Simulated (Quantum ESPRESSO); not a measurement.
# Band extrema and thermoelectric coefficients of Na3SeI (invented, antiperovskite type), part 2 of 6

Wanted: the gap, valleys, effective masses and constant-relaxation-time transport of Na3SeI (invented, antiperovskite type).

Quantum ESPRESSO 7.5; DFT LDA, scalar-relativistic, plane waves, GBRV ultrasoft pseudopotentials.

So far, gap on the ground-state mesh (eV): step 2 (a first look on a coarse mesh) 1.74.

### 3. Relaxation

Gaps and masses hang on the geometry, which is therefore relaxed at this level first.

The input, relax.in:

```
&control
   calculation = 'vc-relax'
   prefix = 'x'
   outdir = './tmp'
   pseudo_dir = './pseudo'
   tprnfor = .true.
   tstress = .true.
   forc_conv_thr = 2.0d-05
   etot_conv_thr = 1.0d-07
   nstep = 40
/
&system
   ibrav = 0
   nat = 5
   ntyp = 3
   ecutwfc = 45.0
   ecutrho = 270.0
   occupations = 'fixed'
   nbnd = 22
/
&electrons
   conv_thr = 1.0d-11
   mixing_beta = 0.7
   electron_maxstep = 100
/
&ions
/
&cell
   press_conv_thr = 0.1
/
ATOMIC_SPECIES
 I     126.9045  I.upf
 Se     78.9710  Se.upf
 Na     22.9898  Na.upf
CELL_PARAMETERS angstrom
     6.000000000    0.000000000    0.000000000
     0.000000000    6.000000000    0.000000000
     0.000000000    0.000000000    6.000000000
ATOMIC_POSITIONS crystal
 I      0.000000000   0.000000000   0.000000000
 Se     0.500000000   0.500000000   0.500000000
 Na     0.500000000   0.500000000   0.000000000
 Na     0.500000000   0.000000000   0.500000000
 Na     0.000000000   0.500000000   0.500000000
K_POINTS automatic
 4 4 4 0 0 0
```

Started as:

```sh
$ OMP_NUM_THREADS=1 mpirun -n 4 pw.x -nk 4 -in relax.in > relax.out
```

The program printed:

```text
[banner, memory and clock lines left out]
Program PWSCF v.7.5

     Message from routine setup:
     using ibrav=0 with symmetry is DISCOURAGED, use correct ibrav instead

     G-vector sticks info

     bravais-lattice index     =            0
     lattice parameter (alat)  =      11.3384  a.u.
     unit-cell volume          =    1457.6403 (a.u.)^3
     number of atoms/cell      =            5
     number of atomic types    =            3
     number of electrons       =        40.00
     number of Kohn-Sham states=           22
     kinetic-energy cutoff     =      45.0000  Ry
     charge density cutoff     =     270.0000  Ry
     scf convergence threshold =      1.0E-11
     mixing beta               =       0.7000
     number of iterations used =            8  plain     mixing
     energy convergence thresh.=      1.0E-07
     force convergence thresh. =      2.0E-05
     press convergence thresh. =      1.0E-01
     Exchange-correlation=  SLA  PZ   NOGX NOGC
                           (   1   1   0   0   0   0   0)
     nstep                     =           40

     celldm(1)=  11.338357  celldm(2)=   0.000000  celldm(3)=   0.000000
     celldm(4)=   0.000000  celldm(5)=   0.000000  celldm(6)=   0.000000

     crystal axes: (cart. coord. in units of alat)
               a(1) = (   1.000000   0.000000   0.000000 )
               a(2) = (   0.000000   1.000000   0.000000 )
               a(3) = (   0.000000   0.000000   1.000000 )

     reciprocal axes: (cart. coord. in units 2 pi/alat)
               b(1) = (  1.000000  0.000000  0.000000 )
               b(2) = (  0.000000  1.000000  0.000000 )
               b(3) = (  0.000000  0.000000  1.000000 )

     PseudoPot. # 1 for I  read from file:
     ./pseudo/I.upf
     Pseudo is Ultrasoft + core correction, Zval =  7.0
     Using radial grid of  893 points,  6 beta functions with:
                l(1) =   0
                l(2) =   0
                l(3) =   1
                l(4) =   1
                l(5) =   2
                l(6) =   2
     Q(r) pseudized with  8 coefficients,  rinner =    1.500   1.500   1.500
                                                       1.500   1.500

     PseudoPot. # 2 for Se read from file:
     ./pseudo/Se.upf
     Pseudo is Ultrasoft + core correction, Zval =  6.0
     Using radial grid of  877 points,  6 beta functions with:
                l(1) =   0
                l(2) =   0
                l(3) =   1
                l(4) =   1
                l(5) =   2
                l(6) =   2
     Q(r) pseudized with  8 coefficients,  rinner =    1.300   1.300   1.300
                                                       1.300   1.300

     PseudoPot. # 3 for Na read from file:
     ./pseudo/Na.upf
     Pseudo is Ultrasoft, Zval =  9.0
     Using radial grid of  819 points,  5 beta functions with:
                l(1) =   0
                l(2) =   0
                l(3) =   1
                l(4) =   1
[...]
Q(r) pseudized with  8 coefficients,  rinner =    1.250   1.250   1.250
                                                       1.250   1.250

     atomic species   valence    mass     pseudopotential
     I                 7.00   126.90450     I ( 1.00)
     Se                6.00    78.97100     Se( 1.00)
     Na                9.00    22.98980     Na( 1.00)

     48 Sym. Ops., with inversion, found

   Cartesian axes

     site n.     atom                  positions (alat units)
         1        I      tau(   1) = (   0.0000000   0.0000000   0.0000000  )
         2        Se     tau(   2) = (   0.5000000   0.5000000   0.5000000  )
         3        Na     tau(   3) = (   0.5000000   0.5000000   0.0000000  )
         4        Na     tau(   4) = (   0.5000000   0.0000000   0.5000000  )
         5        Na     tau(   5) = (   0.0000000   0.5000000   0.5000000  )

     number of k points=    10
                       cart. coord. in units 2pi/alat
        k(    1) = (   0.0000000   0.0000000   0.0000000), wk =   0.0312500
        k(    2) = (   0.0000000   0.0000000   0.2500000), wk =   0.1875000
        k(    3) = (   0.0000000   0.0000000  -0.5000000), wk =   0.0937500
        k(    4) = (   0.0000000   0.2500000   0.2500000), wk =   0.3750000
        k(    5) = (   0.0000000   0.2500000  -0.5000000), wk =   0.3750000
        k(    6) = (   0.0000000  -0.5000000  -0.5000000), wk =   0.0937500
        k(    7) = (   0.2500000   0.2500000   0.2500000), wk =   0.2500000
        k(    8) = (   0.2500000   0.2500000  -0.5000000), wk =   0.3750000
        k(    9) = (   0.2500000  -0.5000000  -0.5000000), wk =   0.1875000
        k(   10) = (  -0.5000000  -0.5000000  -0.5000000), wk =   0.0312500

     Dense  grid:   109127 G-vectors     FFT dimensions: (  60,  60,  60)

     Smooth grid:    59589 G-vectors     FFT dimensions: (  50,  50,  50)

     Check: negative core charge=   -0.000002

     Initial potential from superposition of free atoms

     starting charge      39.9833, renormalised to      40.0000
     Starting wfcs are   23 randomized atomic wfcs

     per-process dynamical memory:    82.0 Mb

     Self-consistent Calculation

     iteration #  1     ecut=    45.00 Ry     beta= 0.70
     Davidson diagonalization with overlap
     ethr =  1.00E-02,  avg # of iterations =  2.5

     Threshold (ethr) on eigenvalues was too large:
     Diagonalizing with lowered threshold

     Davidson diagonalization with overlap
     ethr =  7.78E-04,  avg # of iterations =  1.1

     total energy              =    -393.47544526 Ry
     estimated scf accuracy    <       0.29504468 Ry

     iteration #  2     ecut=    45.00 Ry     beta= 0.70
     Davidson diagonalization with overlap
     ethr =  7.38E-04,  avg # of iterations =  3.2

     total energy              =    -393.54255282 Ry
     estimated scf accuracy    <       0.21588554 Ry

     iteration #  3     ecut=    45.00 Ry     beta= 0.70
     Davidson diagonalization with overlap
     ethr =  5.40E-04,  avg # of iterations =  2.1

     total energy              =    -393.58986444 Ry
     estimated scf accuracy    <       0.00598829 Ry

     iteration #  4     ecut=    45.00 Ry     beta= 0.70
     Davidson diagonalization with overlap
     ethr =  1.50E-05,  avg # of iterations =  6.0

     total energy              =    -393.59141133 Ry
     estimated scf accuracy    <       0.00081539 Ry

     iteration #  5     ecut=    45.00 Ry     beta= 0.70
     Davidson diagonalization with overlap
     ethr =  2.04E-06,  avg # of iterations =  3.4

     total energy              =    -393.59149988 Ry
     estimated scf accuracy    <       0.00003323 Ry

[...]
Using radial grid of  877 points,  6 beta functions with:
[...]
l(4) =   1
                l(5) =   2
                l(6) =   2
     Q(r) pseudized with  8 coefficients,  rinner =    1.300   1.300   1.300
                                                       1.300   1.300

     PseudoPot. # 3 for Na read from file:
     ./pseudo/Na.upf
     Pseudo is Ultrasoft, Zval =  9.0
     Using radial grid of  819 points,  5 beta functions with:
                l(1) =   0
                l(2) =   0
                l(3) =   1
                l(4) =   1
                l(5) =   2
     Q(r) pseudized with  8 coefficients,  rinner =    1.250   1.250   1.250
                                                       1.250   1.250

     atomic species   valence    mass     pseudopotential
     I                 7.00   126.90450     I ( 1.00)
     Se                6.00    78.97100     Se( 1.00)
     Na                9.00    22.98980     Na( 1.00)

     48 Sym. Ops., with inversion, found

   Cartesian axes

     site n.     atom                  positions (alat units)
         1        I      tau(   1) = (   0.0000000   0.0000000   0.0000000  )
         2        Se     tau(   2) = (   0.4445899   0.4445899   0.4445899  )
         3        Na     tau(   3) = (   0.4445899   0.4445899   0.0000000  )
         4        Na     tau(   4) = (   0.4445899   0.0000000   0.4445899  )
         5        Na     tau(   5) = (   0.0000000   0.4445899   0.4445899  )

     number of k points=    10
                       cart. coord. in units 2pi/alat
        k(    1) = (   0.0000000   0.0000000   0.0000000), wk =   0.0312500
        k(    2) = (   0.0000000   0.0000000   0.2811580), wk =   0.1875000
        k(    3) = (   0.0000000   0.0000000  -0.5623159), wk =   0.0937500
        k(    4) = (   0.0000000   0.2811580   0.2811580), wk =   0.3750000
        k(    5) = (   0.0000000   0.2811580  -0.5623159), wk =   0.3750000
        k(    6) = (   0.0000000  -0.5623159  -0.5623159), wk =   0.0937500
        k(    7) = (   0.2811580   0.2811580   0.2811580), wk =   0.2500000
        k(    8) = (   0.2811580   0.2811580  -0.5623159), wk =   0.3750000
        k(    9) = (   0.2811580  -0.5623159  -0.5623159), wk =   0.1875000
        k(   10) = (  -0.5623159  -0.5623159  -0.5623159), wk =   0.0312500

     Dense  grid:    76813 G-vectors     FFT dimensions: (  54,  54,  54)

     Smooth grid:    41851 G-vectors     FFT dimensions: (  45,  45,  45)

     Check: negative core charge=   -0.000002

     Initial potential from superposition of free atoms

     starting charge      39.9833, renormalised to      40.0000
     Starting wfcs are   23 randomized atomic wfcs

     per-process dynamical memory:    63.0 Mb

     Self-consistent Calculation

[...]
c_bands:  1 eigenvalues not converged
[...]
total energy              =    -393.65796980 Ry
[...]
iteration #  5     ecut=    45.00 Ry     beta= 0.70
     Davidson diagonalization with overlap
     ethr =  5.94E-07,  avg # of iterations =  2.7

     total energy              =    -393.65800178 Ry
     estimated scf accuracy    <       0.00000483 Ry

     iteration #  6     ecut=    45.00 Ry     beta= 0.70
     Davidson diagonalization with overlap
     ethr =  1.21E-08,  avg # of iterations =  4.7

     total energy              =    -393.65800597 Ry
     estimated scf accuracy    <       0.00000051 Ry

     iteration #  7     ecut=    45.00 Ry     beta= 0.70
     Davidson diagonalization with overlap
     ethr =  1.27E-09,  avg # of iterations =  4.3

     total energy              =    -393.65800625 Ry
     estimated scf accuracy    <       0.00000009 Ry

     iteration #  8     ecut=    45.00 Ry     beta= 0.70
     Davidson diagonalization with overlap
     ethr =  2.17E-10,  avg # of iterations =  3.1

     total energy              =    -393.65800627 Ry
     estimated scf accuracy    <          7.4E-09 Ry

     iteration #  9     ecut=    45.00 Ry     beta= 0.70
     Davidson diagonalization with overlap
     ethr =  1.85E-11,  avg # of iterations =  5.2

     total energy              =    -393.65800627 Ry
     estimated scf accuracy    <          5.1E-10 Ry

     iteration # 10     ecut=    45.00 Ry     beta= 0.70
     Davidson diagonalization with overlap
     ethr =  1.27E-12,  avg # of iterations =  4.3

     total energy              =    -393.65800627 Ry
     estimated scf accuracy    <          2.3E-11 Ry

     iteration # 11     ecut=    45.00 Ry     beta= 0.70
     Davidson diagonalization with overlap
     ethr =  1.00E-13,  avg # of iterations =  5.6

     total energy              =    -393.65800627 Ry
     estimated scf accuracy    <          9.5E-13 Ry

     iteration # 12     ecut=    45.00 Ry     beta= 0.70
     Davidson diagonalization with overlap
     ethr =  1.00E-13,  avg # of iterations =  1.0

     End of self-consistent calculation

          k = 0.0000 0.0000 0.0000 (  5185 PWs)   bands (ev):

[...]
k = 0.0000 0.0000 0.2812 (  5202 PWs)   bands (ev):

[...]
k = 0.0000 0.0000-0.5623 (  5230 PWs)   bands (ev):

[...]
k = 0.0000 0.2812 0.2812 (  5235 PWs)   bands (ev):

[...]
k = 0.0000 0.2812-0.5623 (  5242 PWs)   bands (ev):

[...]
k = 0.0000-0.5623-0.5623 (  5248 PWs)   bands (ev):

[...]
0.4757   1.1343   1.2553   1.2553   5.2371   5.4413

          k = 0.2812 0.2812 0.2812 (  5226 PWs)   bands (ev):

   -48.5096 -48.5086 -48.5086 -21.0413 -21.0384 -21.0384 -21.0297 -21.0297
   -21.0276 -21.0154 -20.9879 -20.9879  -9.6991  -8.9392  -0.1474  -0.1309
    -0.1309   1.0582   1.1012   1.1012   5.6378   6.7713

          k = 0.2812 0.2812-0.5623 (  5184 PWs)   bands (ev):

   -48.5093 -48.5089 -48.5086 -21.0411 -21.0400 -21.0394 -21.0291 -21.0271
   -21.0261 -21.0222 -20.9884 -20.9844  -9.6825  -8.9112  -0.4147  -0.3007
     0.1454   0.7549   1.0566   1.2004   6.0767   6.1678

          k = 0.2812-0.5623-0.5623 (  5224 PWs)   bands (ev):

   -48.5089 -48.5089 -48.5089 -21.0435 -21.0405 -21.0405 -21.0299 -21.0266
   -21.0266 -21.0238 -20.9871 -20.9811  -9.6712  -8.8772  -0.4335  -0.4335
     0.1730   0.7754   0.9417   0.9417   6.1807   6.2810

          k =-0.5623-0.5623-0.5623 (  5232 PWs)   bands (ev):

   -48.5089 -48.5089 -48.5089 -21.0434 -21.0434 -21.0434 -21.0374 -21.0238
   -21.0238 -21.0238 -20.9811 -20.9811  -9.6611  -8.8439  -0.0793  -0.0793
    -0.0793   0.4762   0.4762   0.4762   7.4383   7.4383

     highest occupied, lowest unoccupied level (ev):     1.4356    3.6484

!    total energy              =    -393.65800627 Ry
     estimated scf accuracy    <          2.3E-15 Ry

     The total energy is the sum of the following terms:
     one-electron contribution =    -263.24065641 Ry
     hartree contribution      =     140.34853903 Ry
     xc contribution           =    -118.77209832 Ry
     ewald contribution        =    -151.99379057 Ry

     convergence has been achieved in  12 iterations

     Forces acting on atoms (cartesian axes, Ry/au):

     atom    1 type  1   force =     0.00000000    0.00000000    0.00000000
     atom    2 type  2   force =     0.00000000    0.00000000    0.00000000
     atom    3 type  3   force =     0.00000000    0.00000000    0.00000000
     atom    4 type  3   force =     0.00000000    0.00000000    0.00000000
     atom    5 type  3   force =     0.00000000    0.00000000    0.00000000

     Total force =     0.000000     Total SCF correction =     0.000000

     Computing stress (Cartesian axis) and pressure

          total   stress  (Ry/bohr**3)                   (kbar)     P=       -0.23
  -0.00000156   0.00000000   0.00000000           -0.23        0.00        0.00
   0.00000000  -0.00000156   0.00000000            0.00       -0.23        0.00
   0.00000000   0.00000000  -0.00000156            0.00        0.00       -0.23

     XML data file, charge density, pseudopotentials, collected wavefunctions
```

The job ended after 2.4 min (4 MPI ranks of Arm Neoverse V2, shared host; peak memory 0.21 GiB; 9.5 min of CPU time).

Step by step:

```csv
step,energy less that of the first step (eV),largest force (eV/Å),volume (Å³)
1,0.0000,0.0000,216.00
2,-0.0752,0.0000,212.35
3,-0.1846,0.0000,206.95
4,-0.3398,0.0000,199.03
5,-0.5475,0.0000,187.53
6,-0.7857,0.0000,171.12
7,-0.9044,0.0000,148.35
8,-0.9097,0.0000,152.62
9,-0.9099,0.0000,151.88
10,-0.9099,0.0000,151.85
11,-0.9046,0.0000,151.85
```

```csv
"conventional cell, symmetrised",before,after,change
a (Å),6.000,5.335,-11.1 %
b (Å),6.000,5.335,-11.1 %
c (Å),6.000,5.335,-11.1 %
volume (Å³/atom),43.20,30.37,-29.7 %
```

Final coordinates:

```cif
data_structure
_symmetry_space_group_name_H-M 'P 1'
_symmetry_Int_Tables_number 1
_cell_length_a 5.3351
_cell_length_b 5.3351
_cell_length_c 5.3351
_cell_angle_alpha 90.000
_cell_angle_beta 90.000
_cell_angle_gamma 90.000
_cell_volume 151.85
loop_
_atom_site_label
_atom_site_type_symbol
_atom_site_fract_x
_atom_site_fract_y
_atom_site_fract_z
_atom_site_occupancy
I1 I 0.00000 0.00000 0.00000 1
Se2 Se 0.50000 0.50000 0.50000 1
Na3 Na 0.50000 0.50000 0.00000 1
Na4 Na 0.50000 0.00000 0.50000 1
Na5 Na 0.00000 0.50000 0.50000 1
```

This step gave:

- free energy: -5355.9900 eV
- energy per atom: -1071.1980 eV
- volume per atom: 30.37 Å³
- pressure: -0.02300 GPa
- gap on the ground-state mesh: 2.213 eV

The cell shrank by 29.7 % in volume.

(Continued in part 3 of 6.)

[Launcher and loader lines and one remark on files are left out of these logs.]

[Logs are printed without paths, hosts, clocks, repeated set-up lines and the standing remarks that a program may print on its own settings, such as how far it seeks lower states.]

[Hosts, paths, dates, database ids (printed as entryN), source tags and the programs' standing remarks are cut or masked in the printed files.]
